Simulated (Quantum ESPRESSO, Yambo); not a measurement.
# ZrSeS (1T monolayer (Janus)): G0W0 with and without spin-orbit coupling, part 2 of 2

Wanted: the effect of spin-orbit coupling on the quasiparticle gap of ZrSeS (1T monolayer (Janus)).

Quantum ESPRESSO 7.5 and Yambo 5.3.0; PBE and many-body steps on it, plane waves. Known limits of the many-body steps: not at the basis limit; exchange with frozen shells missing; no spin-orbit coupling in some runs.

So far. Step 4 (Scalar-relativistic): The gap on the mesh goes from 0.76 eV to 2.41 eV, a correction of +1.65 eV. Step 5 (Empty states on the mesh, 6×6×1 mesh, 92 bands): On this mesh the gap is 0.644 eV.

### Step 6. Conversion and set-up

This step: Yambo 5.3.0; conversion and set-up on PBE with spin-orbit coupling, plane waves, norm-conserving pseudopotentials.

Run with:

```
> (cd o/x.save; p2y > p2y.log; mv SAVE ../..); yambo > setup.log
```

Output:

```text
 Yambo, version 5.3.0

 [02] CORE Variables Setup
 =========================

  [02.01] Unit cells
  ==================

  Cell kind             :  HCP
  Atoms in the cell     :  Zr  S  Se
  number of Zr atoms    :  1
  number of S  atoms    :  1
  number of Se atoms    :  1

  List of atomic masses
  Mass of Zr    :  91.22400
  Mass of S     :  32.06000
  Mass of Se    :  78.97100

  List of atomic coordinates    : [cc]
  Zr1       :   0.00000   0.00000  15.27467  order 1
  S1       : -0.48011E-09   4.0891       17.892      order 2
[...]
BZ  Q-points                                      :   36

 K/Q-points units:
 rlu = crystal or reduced units; cc = cartesian coordinates; iku = interal k-units

 Q [1]          [rlu]:  0.000000  0.000000  0.000000
 Q [2]          [rlu]: -0.13730E-16  0.16667       0.0000
 Q [3]          [rlu]: -0.27460E-16  0.33333       0.0000
 Q [4]          [rlu]:  0.41190E-16 -0.50000       0.0000
 Q [5]          [rlu]:  0.166667  0.166667  0.000000
 Q [6]          [rlu]:  0.166667  0.333333  0.000000
 Q [7]          [rlu]:  0.333333  0.333333  0.000000

  [03.01] X indexes
  =================

   [03.01.01] Sigma indexes
   ========================

 [06] Game Over & Game summary
```

### Step 7. With spin-orbit coupling

This step: G0W0 on PBE with spin-orbit coupling, plane waves, norm-conserving pseudopotentials.

Input file gw3.in:

```
HF_and_locXC
gw0
dyson
ppa
em1d
rim_cut
rim_w
RandQpts= 3000000
RandGvec= 100 RL
CUTGeo= "slab z"
RandGvecW= 9 RL
EXXRLvcs= 78 Ry
VXCRLvcs= 312 Ry
Chimod= "HARTREE"
% BndsRnXp
 1 | 92 |
%
NGsBlkXp= 4 Ry
% LongDrXp
 1 | 1 | 0 |
%
% GbndRnge
 1 | 92 |
%
DysSolver= "n"
ExtendOut
PPAPntXp= 27.21138 eV
% QPkrange
 1 | 1 | 31 | 38 |
 4 | 4 | 31 | 38 |
%
```

Run with:

```
> OMP_NUM_THREADS=1 mpirun -n 4 yambo -F gw3.in -J gw3 -C gw3 > gw3.log
```

Output:

```text
 Yambo, version 5.3.0

 [02] CORE Variables Setup
 =========================

  [... cell, symmetries and grids as in the set-up ...]

  [02.05] Energies & Occupations
  ==============================

  [X] === General ===
  [X] Electronic Temperature                        :  0.000000  0.000000 [eV K]
  [X] Bosonic    Temperature                        :  0.000000  0.000000 [eV K]
  [X] Finite Temperature mode                       : no
  [X] El. density                                   :  0.17468E+24 [cm-3]
  [X] Fermi Level                                   : -0.510872 [eV]

  [X] === Gaps and Widths ===
  [X] Conduction Band Min                           :  0.644475 [eV]
  [X] Valence Band Max                              :  0.000000 [eV]
  [X] Filled Bands                                  :   34
  [X] Empty Bands                                   :   35   92
  [X] Direct Gap                                    :  1.148071 [eV]
  [X] Direct Gap localized at k                     :  1
  [X] Indirect Gap                                  :  0.644475 [eV]
  [X] Indirect Gap between kpts                     :   1   4
  [X] Last valence band width                       :  1.933355 [eV]
  [X] 1st conduction band width                     :  1.201947 [eV]

 [03] Transferred momenta grid and indexing
 ==========================================

 IBZ Q-points                                      :   7
 BZ  Q-points                                      :   36

 K/Q-points units:
 rlu = crystal or reduced units; cc = cartesian coordinates; iku = interal k-units

 Q [1]          [rlu]:  0.000000  0.000000  0.000000
 Q [2]          [rlu]: -0.13730E-16  0.16667       0.0000
 Q [3]          [rlu]: -0.27460E-16  0.33333       0.0000
[...]
RL volume               :  0.188845 [a.u.]
  Integrated volume       :  0.188836 [a.u.]

  [09.03] RIM integrals
  =====================

  Comparison between head Wc = W - v averages: < Wc > [au] RIM-W/RIM

   < -Wc [Q = 1] > 0.374430E-1 0.623516E-4 * < -Wc [Q = 2] > 0.004977 0.004796
   < -Wc [Q = 3] > 0.895178E-3 0.877123E-3 * < -Wc [Q = 4] > 0.302571E-3 0.299336E-3
   < -Wc [Q = 5] > 0.001305 0.001273 * < -Wc [Q = 6] > 0.427679E-3 0.422735E-3
   < -Wc [Q = 7] > 0.202413E-3 0.201007E-3

  Comparison between head Wc = W - v averages: < Wc > [au] RIM-W/RIM

   < -Wc [G = 1,G`=0] > 0.374430E-1 0.623516E-4 * < -Wc [G = 2,G`=0] >-0.002109 0.000000
   < -Wc [G = 3,G`=0] >-0.002109 0.000000 * < -Wc [G = 4,G`=0] > 0.348223E-4  0.00000
   < -Wc [G = 5,G`=0] > 0.348410E-4  0.00000 * < -Wc [G = 6,G`=0] > 0.126598E-3  0.00000
   < -Wc [G = 7,G`=0] > 0.126563E-3  0.00000 * < -Wc [G = 8,G`=0] >-0.326176E-4  0.00000
   < -Wc [G = 9,G`=0] >-0.326112E-4  0.00000

 [10] G0W0 (W PPA)
 =================

 [  GW  ] Bands range     :    1   92
 [GW/PPA] G damping       :  0.100000 [eV]

 QP @ state[ 1 ] K range:  1  1
 QP @ state[ 1 ] b range:   31   38
 QP @ state[ 2 ] K range:   4   4
 QP @ state[ 2 ] b range:   31   38

  Sc/G bands                                       :    1   92
  Sc/G damping                                     :  0.100000 ev
  Sc bands terminator                              : no
  Sx RL components                                 :  15193

  QP @ state[ 1 ] K range                          :  1  1
  QP @ state[ 1 ] b range                          :   31   38
  QP @ state[ 2 ] K range                          :   4   4
  QP @ state[ 2 ] b range                          :   31   38
  GF energies kind                                 : Perdew, Burke & Ernzerhof(X)+Perdew, Burke & Ernzerhof(C)
  GF WF`s kind                                     : Perdew, Burke & Ernzerhof(X)+Perdew, Burke & Ernzerhof(C)
  Xs energies kind                                 : Perdew, Burke & Ernzerhof(X)+Perdew, Burke & Ernzerhof(C)
  Xs WF`s kind                                     : Perdew, Burke & Ernzerhof(X)+Perdew, Burke & Ernzerhof(C)

 [14] Game Over & Game summary
```

Numbers from this step:

| Quantity | Value |
| --- | --- |
| G0W0 gap on the points computed | 2.264 eV |
| starting gap on the mesh | 0.6445 eV |
| k of the valence top | 0, 0, 0 |
| k of the conduction bottom | 0, -0.5, 0 |
| least direct G0W0 gap on the computed points | 3.007 eV |
| Z at the valence top | 0.7462 |
| Z at the conduction bottom | 0.7406 |

Against G0W0 in Yambo (6×6×1 mesh, 46 bands, screening to 54.4 eV, Godby-Needs plasmon pole), the gap moves by −0.142 eV.

### Step 8. The runs together

```tsv
run	mesh	bands	screening cutoff (eV)	DFT gap (eV)	gap on the mesh (eV)	direct (eV)
scalar-relativistic	6×6×1	46	54.4	0.757	2.406	3.154
with spin-orbit coupling	6×6×1	92	54.4	0.644	2.264	3.007
```

### Step 9. What came out

```json
{"scalar-relativistic": "2.406 eV", "with spin-orbit coupling": "2.264 eV", "known limits": "not at the basis limit; exchange with frozen shells missing; no spin-orbit coupling in some runs"}
```

In words: With spin-orbit coupling: −0.142 eV against scalar-relativistic, −0.113 eV of it in the start. Bands and cutoff are finite, so the gap is not at the basis limit. The miss can reach some tenths of an eV and take either sign; the mesh is an error of its own. In the G0W0 runs levels were corrected at 2 k points alone, so a gap called «on the mesh» is the least over those, and an edge elsewhere would be missed. The norm-conserving file of at least one element keeps a d shell over frozen s and p shells of the same row. Exchange with those shells is missing from the self-energy, an error of 0.3 to 0.9 eV in cases checked, whose sign depends on which edge lies on those atoms.

[Paths, hosts, dates, memory and timing lines, banners, echoed tables and standing remarks are left out of the program output.]

[Logs are printed without paths, hosts, clocks, repeated set-up lines and the standing remarks that a program may print on its own settings, such as how far it seeks lower states.]

[Runs of the session that timed out or met a known fault of the program may be left out.]

[Hosts, paths, dates, database ids (printed as entryN), source tags and the programs' standing remarks are cut or masked in the printed files.]
